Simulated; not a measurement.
# SrZrO3 (model cell, started as cubic perovskite with Zr in the octahedra): following an unstable mode, part 3 of 3

Aim: this structure of SrZrO3 (model cell, started as cubic perovskite with Zr in the octahedra) is to be tested for unstable modes, and one is followed downhill.

DFT LDA, scalar-relativistic, plane waves, PAW; PAW set soft_1.

So far. Step 5 (Energy along the mode, all amplitudes (two of the runs …): The lowest of the steps tried is at 0.45 Å, 49.8 meV/atom below the parent; the bottom of the well need not coincide with a step. Step 7 (The new phase in its own primitive cell): The largest force component left is 0.27 meV/Å and the pressure is 0.001 GPa, within the tolerances set. The cell now holds 13.34 Å³/atom. The relaxed cell has a, b, c = 5.739, 8.060, 5.769 Å (conventional setting).

The structure was built from a prototype and need not be the compound's stable phase.

### 8. Modes of the new phase, k-mesh 6×6×6

A relaxed structure may still be a saddle point, so its zone-centre modes are computed. The response to a homogeneous field gives the Born charges and the dielectric tensor.

The input, input.yaml:

```yaml
crystal:
  lattice:
    - [-2.8697374246, 4.0299300197, 2.8846798034]
    - [2.8697374246, -4.0299300197, 2.8846798034]
    - [2.8697374246, 4.0299300197, -2.8846798034]
  atoms:
    - { symbol: Sr, position: [0.7624226298, 0.0124226298, 0.75] }
    - { symbol: Sr, position: [0.2375773702, 0.9875773702, 0.25] }
    - { symbol: Zr, position: [0.5, 0.5, 0.0] }
    - { symbol: Zr, position: [0.0, 0.5, 0.5] }
    - { symbol: O, position: [0.662001305, 0.412001305, 0.25] }
    - { symbol: O, position: [0.337998695, 0.587998695, 0.75] }
    - { symbol: O, position: [0.7990293406, 0.0, 0.2990293406] }
    - { symbol: O, position: [0.2009706594, 0.0, 0.7009706594] }
    - { symbol: O, position: [0.2009706594, 0.5, 0.2009706594] }
    - { symbol: O, position: [0.7990293406, 0.5, 0.7990293406] }
kpoints:
  mp_grid: { grid: [6, 6, 6] }
hamiltonian:
  xc: lda
  pseudopotentials: { kind: paw, paw: { folder: soft_1 }, xc_functional: pbe }
scf:
  occupations: { method: fixed }
output:
  eigenvalues: true
phonons:
  method: dfpt
  dielectric: true
  rigid_motions: translations
```

On the command line:

```bash
dft run input.yaml --threads 4 --pin off --max-ram 16384MiB --backend cpu --events-out ev --progress --plain --runs-dir out
```

Numbers of over 12 decimals in the logs are rounded to 6 here.

Log:

```text
[...]
Crystal: 10 atoms, lattice volume = 133.443 Å³
Basis set: ecut = 420 eV, 2661 PW (Γ), exchange–correlation on 80×80×80 points (8 copies of the dense FFT grid, shifted against one another)
Bands: 50, of which v1, the nominal top of the filled ones, is band 40 counted from 1 (39 counted from 0)
Symmetry: 8 space group operations
k-points: 112 of 216 (irreducible under 1 space group operation, time reversal used)
[...]
SCF iter   1: F=—  HF=-18395.153916 eV  |F-HF|=—  |Δ(HF+E_count)|=         —  Δρ=5.61e-2  dr2=3.27e0  ethr=3.10e-3  ⟨swp⟩=5.6  Hψ=23591  notcnv=0  defer=791
[...]
SCF iter  11: F=-18394.337608 eV  HF=-18394.337608 eV  |F-HF|=1.82e-11  |Δ(HF+E_count)|=  2.18e-11  Δρ=1.52e-7  dr2=2.93e-11  ethr=1.00e-12  ⟨swp⟩=21.3  Hψ=47979  notcnv=0
SCF 1 converged in 11 iterations: F = -18394.337608 eV  dr2 = 2.93e-11
[...]
NSCF: frozen V_eff on 5 k-points
DFPT response loops at Γ: preconditioner auto → none (the input reference at scf.mixing.eps_inf says where Resta's filter doesn't serve); β = 0.50; Broyden in place of MSR1
SCF converged after 11 iterations
Free energy (F): -18394.337608 eV
[...]
Internal energy: -18394.337608 eV  (E = F + TS)
E sigma→0 (E₀):  -18394.337608 eV
Fermi energy:    9.072067 eV
[...]
--- Band table (eV; the first three rows and the last of 112) ---
  k-point 0: bands = [... 36 lower, 8.8425, 8.8526, 8.9745, 9.0337, 12.7052, 12.9896, 13.0994, 14.3295, ... 6 higher]
  k-point 1: bands = [... 36 lower, 8.7139, 8.8236, 8.8641, 8.8768, 13.0122, 13.2853, 13.3221, 14.7059, ... 6 higher]
  k-point 2: bands = [... 36 lower, 8.5361, 8.6672, 8.7211, 8.8341, 13.7231, 13.8912, 13.9196, 15.1541, ... 6 higher]
  k-point 111: bands = [... 36 lower, 8.5433, 8.8061, 8.8689, 9.0721, 13.0396, 14.3729, 14.5624, 15.1799, ... 6 higher]
--- Phonons (Γ-DFPT): 12 representative perturbations + reference, on 112 of 216 k-points (Σ response iterations 48) ---
  k mesh reduced under 1 symmetry operation, with k and −k counted as one. Each operation leaves every solved perturbation unchanged. A smaller set is not considered because the run solves the response to a homogeneous field
  ASR residual: 1.549e-4 → 0.000e0 eV/Å²; symmetrization residual: 2.059e-6 eV/Å²
  ASR residual per site (eV/Å²): 1.55e-4 1.55e-4 5.61e-5 5.61e-5 4.09e-5 4.09e-5 1.16e-4 1.16e-4 1.16e-4 1.16e-4
  Γ frequencies (cm⁻¹): 0.00 0.00 0.00 72.88 74.00 105.56 137.92 149.83 154.19 156.87 178.98 189.70 199.42 217.52 220.13 227.74 281.11 285.33 314.67 330.94 344.22 370.51 382.84 416.35 502.58 513.93 542.83 567.21 575.76 804.79
  ε∞ (high-frequency dielectric tensor):
        4.610555    -0.000000     0.000000
        0.000000     4.646772    -0.000000
        0.000000     0.000000     4.698966
  ε⁰ (static dielectric tensor: ions relaxed, cell fixed):
       67.415909    -0.000000    -0.000000
       -0.000000    33.736768    -0.000000
       -0.000000    -0.000000    25.720406
  ε⁰ − ε∞ (ionic part):
       62.805354    -0.000000    -0.000000
       -0.000000    29.089996    -0.000000
       -0.000000    -0.000000    21.021440
  softest optical mode at Γ: 72.88 cm⁻¹; the repairs (sum rule, projections) moved no ω² at Γ by more than (1.81 cm⁻¹)²
  Born effective charges Z* (e; rows j = field, columns β = displacement):
    site 0:
         2.48102    0.00000    0.00000
        -0.00000    2.37387   -0.00000
        -0.00000    0.00000    2.61980
    site 1:
         2.48102    0.00000    0.00000
         0.00000    2.37387    0.00000
        -0.00000   -0.00000    2.61980
    site 2:
         5.78240    0.00000    0.00000
        -0.00000    5.98753   -0.33755
        -0.00000    0.63122    5.98334
    site 3:
         5.78240   -0.00000    0.00000
         0.00000    5.98753    0.33755
        -0.00000   -0.63122    5.98334
    site 4:
        -1.73841   -0.00000    0.00000
         0.00000   -4.58765   -0.00000
        -0.00000   -0.00000   -2.08514
    site 5:
        -1.73841   -0.00000    0.00000
        -0.00000   -4.58765    0.00000
        -0.00000    0.00000   -2.08514
    site 6:
        -3.26251   -0.00000   -1.38555
         0.00000   -1.88688   -0.00000
        -1.32507    0.00000   -3.25900
    site 7:
        -3.26251   -0.00000   -1.38555
        -0.00000   -1.88688   -0.00000
        -1.32507    0.00000   -3.25900
    site 8:
        -3.26251   -0.00000    1.38555
        -0.00000   -1.88688   -0.00000
         1.32507   -0.00000   -3.25900
    site 9:
        -3.26251   -0.00000    1.38555
         0.00000   -1.88688   -0.00000
         1.32507   -0.00000   -3.25900
  Z* charge neutrality: 3.293e-5 e pre-enforcement
  k-mesh period / interband length: 34.4 Å / 1.60 Å = 21.54 at k = (0.0000, 0.0000, 0.0000), direct gap 3.672 eV — 14 or more, which is no proof of convergence
  optical modes at Γ without the LO–TO term, one row a degenerate level:
      ω (cm⁻¹)  modes    IR ((D/Å)²/amu)
         72.88      1             0.0000
[...]
optical modes at Γ + LO–TO along q̂ = [1.0000, 0.0000, 0.0000]:
      ω (cm⁻¹)  modes    IR ((D/Å)²/amu)
[...]
optical modes at Γ + LO–TO along q̂ = [0.0000, 1.0000, 0.0000]:
      ω (cm⁻¹)  modes    IR ((D/Å)²/amu)
[...]
optical modes at Γ + LO–TO along q̂ = [0.0000, 0.0000, 1.0000]:
      ω (cm⁻¹)  modes    IR ((D/Å)²/amu)
[...]
314.67      1             0.0000
        330.94      1            11.6067
        370.51      1             0.0000
        382.84      1             0.0000
        416.35      1             0.0000
        434.36      1             9.2514
        502.58      1            36.6940
        513.93      1            44.4724
        567.21      1             0.0000
        575.76      1             0.0000
        734.71      1            95.1962
        804.79      1             0.0000
```

Run time: 3.5 min. Hardware: 4 threads of Intel Xeon 6975P-C (Granite Rapids), shared host; peak memory 3.1 GiB.

Numbers from this step:

```
sum-rule residual before enforcement                    : 1.55e-4 eV/Å²
miss of the charge sum rule                             : 3.29e-5 e
point group                                             : mmm
highest optical mode at the zone centre (no LO-TO term) : 804.8 cm⁻¹
lowest optical zone-centre mode                         : 72.88 cm⁻¹
mean high-frequency dielectric constant                 : 4.652
largest Born charge (third of the trace)                : 5.918 e
mean static dielectric constant                         : 42.29
top of the zone-centre spectrum with the field          : 804.8 cm⁻¹
```

Without the LO-TO term. Patterns of degenerate modes are one choice out of their space. Modes at Γ, with each element's share of the kinetic energy:

| mode | frequency (cm⁻¹) | symmetry | Sr % | Zr % | O % |
| --- | --- | --- | --- | --- | --- |
| 1 | 0.0 | acoustic | 39 | 40 | 21 |
| 2 | 0.0 | acoustic | 39 | 40 | 21 |
| 3 | 0.0 | acoustic | 39 | 40 | 21 |
| 4 | 72.9 | B2g | 50 | 0 | 50 |
| 5 | 74.0 | B3u | 37 | 4 | 59 |
| 6 | 105.6 | B1g | 0 | 0 | 100 |
| 7 | 137.9 | B3g | 99 | 0 | 1 |
| 8 | 149.8 | B2u | 60 | 17 | 24 |
| 9 | 154.2 | B2g | 49 | 0 | 51 |
| 10 | 156.9 | Ag | 97 | 0 | 3 |
| 11 | 179.0 | B1u | 59 | 33 | 8 |
| 12 | 189.7 | B3u | 21 | 12 | 67 |
| 13 | 199.4 | B2u | 1 | 53 | 45 |
| 14 | 217.5 | B3u | 3 | 41 | 55 |
| 15 | 220.1 | Au | 0 | 10 | 90 |
| 16 | 227.7 | B1u | 1 | 40 | 59 |
| 17 | 281.1 | Ag | 3 | 0 | 97 |
| 18 | 285.3 | B1u | 1 | 41 | 58 |
| 19 | 314.7 | Au | 0 | 90 | 10 |
| 20 | 330.9 | B2u | 1 | 88 | 12 |
| 21 | 344.2 | B1u | 1 | 44 | 56 |
| 22 | 370.5 | B2g | 1 | 0 | 99 |
| 23 | 382.8 | B3g | 1 | 0 | 99 |
| 24 | 416.4 | Ag | 0 | 0 | 100 |
| 25 | 502.6 | B2u | 0 | 2 | 98 |
| 26 | 513.9 | B3u | 0 | 3 | 97 |
| 27 | 542.8 | B1u | 0 | 2 | 98 |
| 28 | 567.2 | B3g | 0 | 0 | 100 |
| 29 | 575.8 | B1g | 0 | 0 | 100 |
| 30 | 804.8 | B3g | 0 | 0 | 100 |

Displacements in mode 4 (72.9 cm⁻¹), the largest set to 1:
```
Sr1 -0.50  0.00  0.00
Sr2  0.50  0.00  0.00
Zr3  0.00  0.00  0.00
Zr4  0.00  0.00  0.00
O5   1.00  0.00  0.00
O6  -1.00  0.00  0.00
O7   0.00 -0.43  0.00
O8   0.00  0.43  0.00
O9   0.00 -0.43  0.00
O10  0.00  0.43  0.00
```

Displacements in mode 14 (217.5 cm⁻¹), the largest set to 1:
```
Sr1 -0.20  0.00  0.00
Sr2 -0.20  0.00  0.00
Zr3  0.67  0.00  0.00
Zr4  0.67  0.00  0.00
O5  -0.75  0.00  0.00
O6  -0.75  0.00  0.00
O7  -1.00  0.00  0.67
O8  -1.00  0.00  0.67
O9  -1.00  0.00 -0.67
O10 -1.00  0.00 -0.67
```

Optical modes at the zone centre, without and with the macroscopic field of the longitudinal modes; each column is sorted by frequency, so a row need not hold one and the same mode. Modes with and without the field, by row:

| rank among optical modes | no field (cm⁻¹) | q along (1, 0, 0) (cm⁻¹) | q along (0, 1, 0) (cm⁻¹) | q along (0, 0, 1) (cm⁻¹) |
| --- | --- | --- | --- | --- |
| 1 | 72.9 | 72.9 | 72.9 | 72.9 |
| 2 | 74 | 105.6 | 74 | 74 |
| 3 | 105.6 | 120.9 | 105.6 | 105.6 |
| 4 | 137.9 | 137.9 | 137.9 | 137.9 |
| 5 | 149.8 | 149.8 | 154.2 | 149.8 |
| 6 | 154.2 | 154.2 | 156.9 | 154.2 |
| 7 | 156.9 | 156.9 | 159.4 | 156.9 |
| 8 | 179 | 179 | 179 | 180.2 |
| 9 | 189.7 | 190.1 | 189.7 | 189.7 |
| 10 | 199.4 | 199.4 | 217.5 | 199.4 |
| 11 | 217.5 | 220.1 | 220.1 | 217.5 |
| 12 | 220.1 | 227.7 | 227.7 | 220.1 |
| 13 | 227.7 | 281.1 | 281.1 | 281.1 |
| 14 | 281.1 | 285.3 | 285.3 | 283.6 |
| 15 | 285.3 | 314.7 | 297 | 311.7 |
| 16 | 314.7 | 330.9 | 314.7 | 314.7 |
| 17 | 330.9 | 344.2 | 344.2 | 330.9 |
| 18 | 344.2 | 360.9 | 370.5 | 370.5 |
| 19 | 370.5 | 370.5 | 382.8 | 382.8 |
| 20 | 382.8 | 382.8 | 398.1 | 416.4 |
| 21 | 416.4 | 416.4 | 416.4 | 434.4 |
| 22 | 502.6 | 502.6 | 513.9 | 502.6 |
| 23 | 513.9 | 542.8 | 542.8 | 513.9 |
| 24 | 542.8 | 567.2 | 567.2 | 567.2 |
| 25 | 567.2 | 575.8 | 575.8 | 575.8 |
| 26 | 575.8 | 723.3 | 710.2 | 734.7 |
| 27 | 804.8 | 804.8 | 804.8 | 804.8 |

Born charge (rows field, columns displacement) (e), principal values of the symmetric part by kind of site:

| atom | atoms with these values | low | middle | high | mean |
| --- | --- | --- | --- | --- | --- |
| Sr1 | 2 | 2.37 | 2.48 | 2.62 | 2.49 |
| Zr3 | 2 | 5.78 | 5.84 | 6.13 | 5.92 |
| O5 | 2 | -4.59 | -2.09 | -1.74 | -2.80 |
| O7 | 4 | -4.62 | -1.91 | -1.89 | -2.80 |

In full for O7:

```
-3.26  0.00 -1.39
 0.00 -1.89  0.00
-1.33  0.00 -3.26
```

High-frequency dielectric tensor:

```
4.61 0.00 0.00
0.00 4.65 0.00
0.00 0.00 4.70
```

Static dielectric tensor (ions relaxed, fixed cell):

```
67.42  0.00  0.00
 0.00 33.74  0.00
 0.00  0.00 25.72
```

Transverse modes. Lines of the infrared spectrum (strongest = 100):

| position (cm⁻¹) | relative intensity |
| --- | --- |
| 73 | 0.0 |
| 74 | 30 |
| 106 | 0.0 |
| 138 | 0.0 |
| 150 | 21 |
| 154 | 0.0 |
| 157 | 0.0 |
| 179 | 2.9 |
| 190 | 1.0 |
| 199 | 84 |
| 218 | 78 |
| 220 | 0.0 |
| 228 | 100 |
| 281 | 0.0 |
| 285 | 1.8 |
| 315 | 0.0 |
| 331 | 22 |
| 344 | 31 |
| 370 | 0.0 |
| 383 | 0.0 |
| 416 | 0.0 |
| 503 | 71 |
| 514 | 86 |
| 543 | 68 |
| 567 | 0.0 |
| 576 | 0.0 |
| 805 | 0.0 |

Before it was imposed, the acoustic sum rule was missed by 1.5e-4 eV/Å² and the charge sum rule by 3.3e-5 e. Small misses are needed for a sound result but don't prove that mesh and cutoff are converged. The lowest optical mode is real, 72.9 cm⁻¹.

### 9. What came out

| Property | Result |
| --- | --- |
| unstable mode of the parent | q = (-0.5, -0.5, -0.5), 195i cm⁻¹ |
| depth at the lowest point sampled | 49.8 meV/atom |
| largest atomic shift at that point | 0.45 Å |
| space group reached (within 0.01 Å) | Imma |
| energy gained over the parent (first relaxation, on the mesh of the frozen mode) | 62.2 meV/atom |
| volume per atom, phase reached | 13.3 Å³ |
| gap on the k-mesh, phase reached | 3.63 eV |
| lowest optical zone-centre mode, phase reached | 72.9 cm⁻¹ |
| highest optical mode at the zone centre (no LO-TO term), phase reached | 805 cm⁻¹ |

**Reading.** Along this mode the structure falls into Imma, 62.2 meV/atom below the parent. At the parent's cell the well is 49.75 meV/atom deep on the steps tried, with its lowest point at a shift of 0.45 Å. Relaxing atoms and cell changes the gain by +12.48 meV/atom against the lowest step (energies at zero smearing). The new phase has no imaginary mode at the zone centre of its cell; other wavevectors were not checked. Of the 4 patterns followed to their end from this parent, this one reaches the lowest energy. Each path keeps the symmetry of its pattern, so a lower phase may lie along a pattern not tried. The PAW files were made for PBE and serve the other functionals too. The starting cell was built on a prototype and not taken from a measurement, so the phase need not exist.

[Logs are printed without paths, hosts, clocks, repeated set-up lines and the standing remarks that a program may print on its own settings, such as how far it seeks lower states.]

[Hosts, paths, dates, database ids (printed as entryN), source tags and the programs' standing remarks are cut or masked in the printed files.]
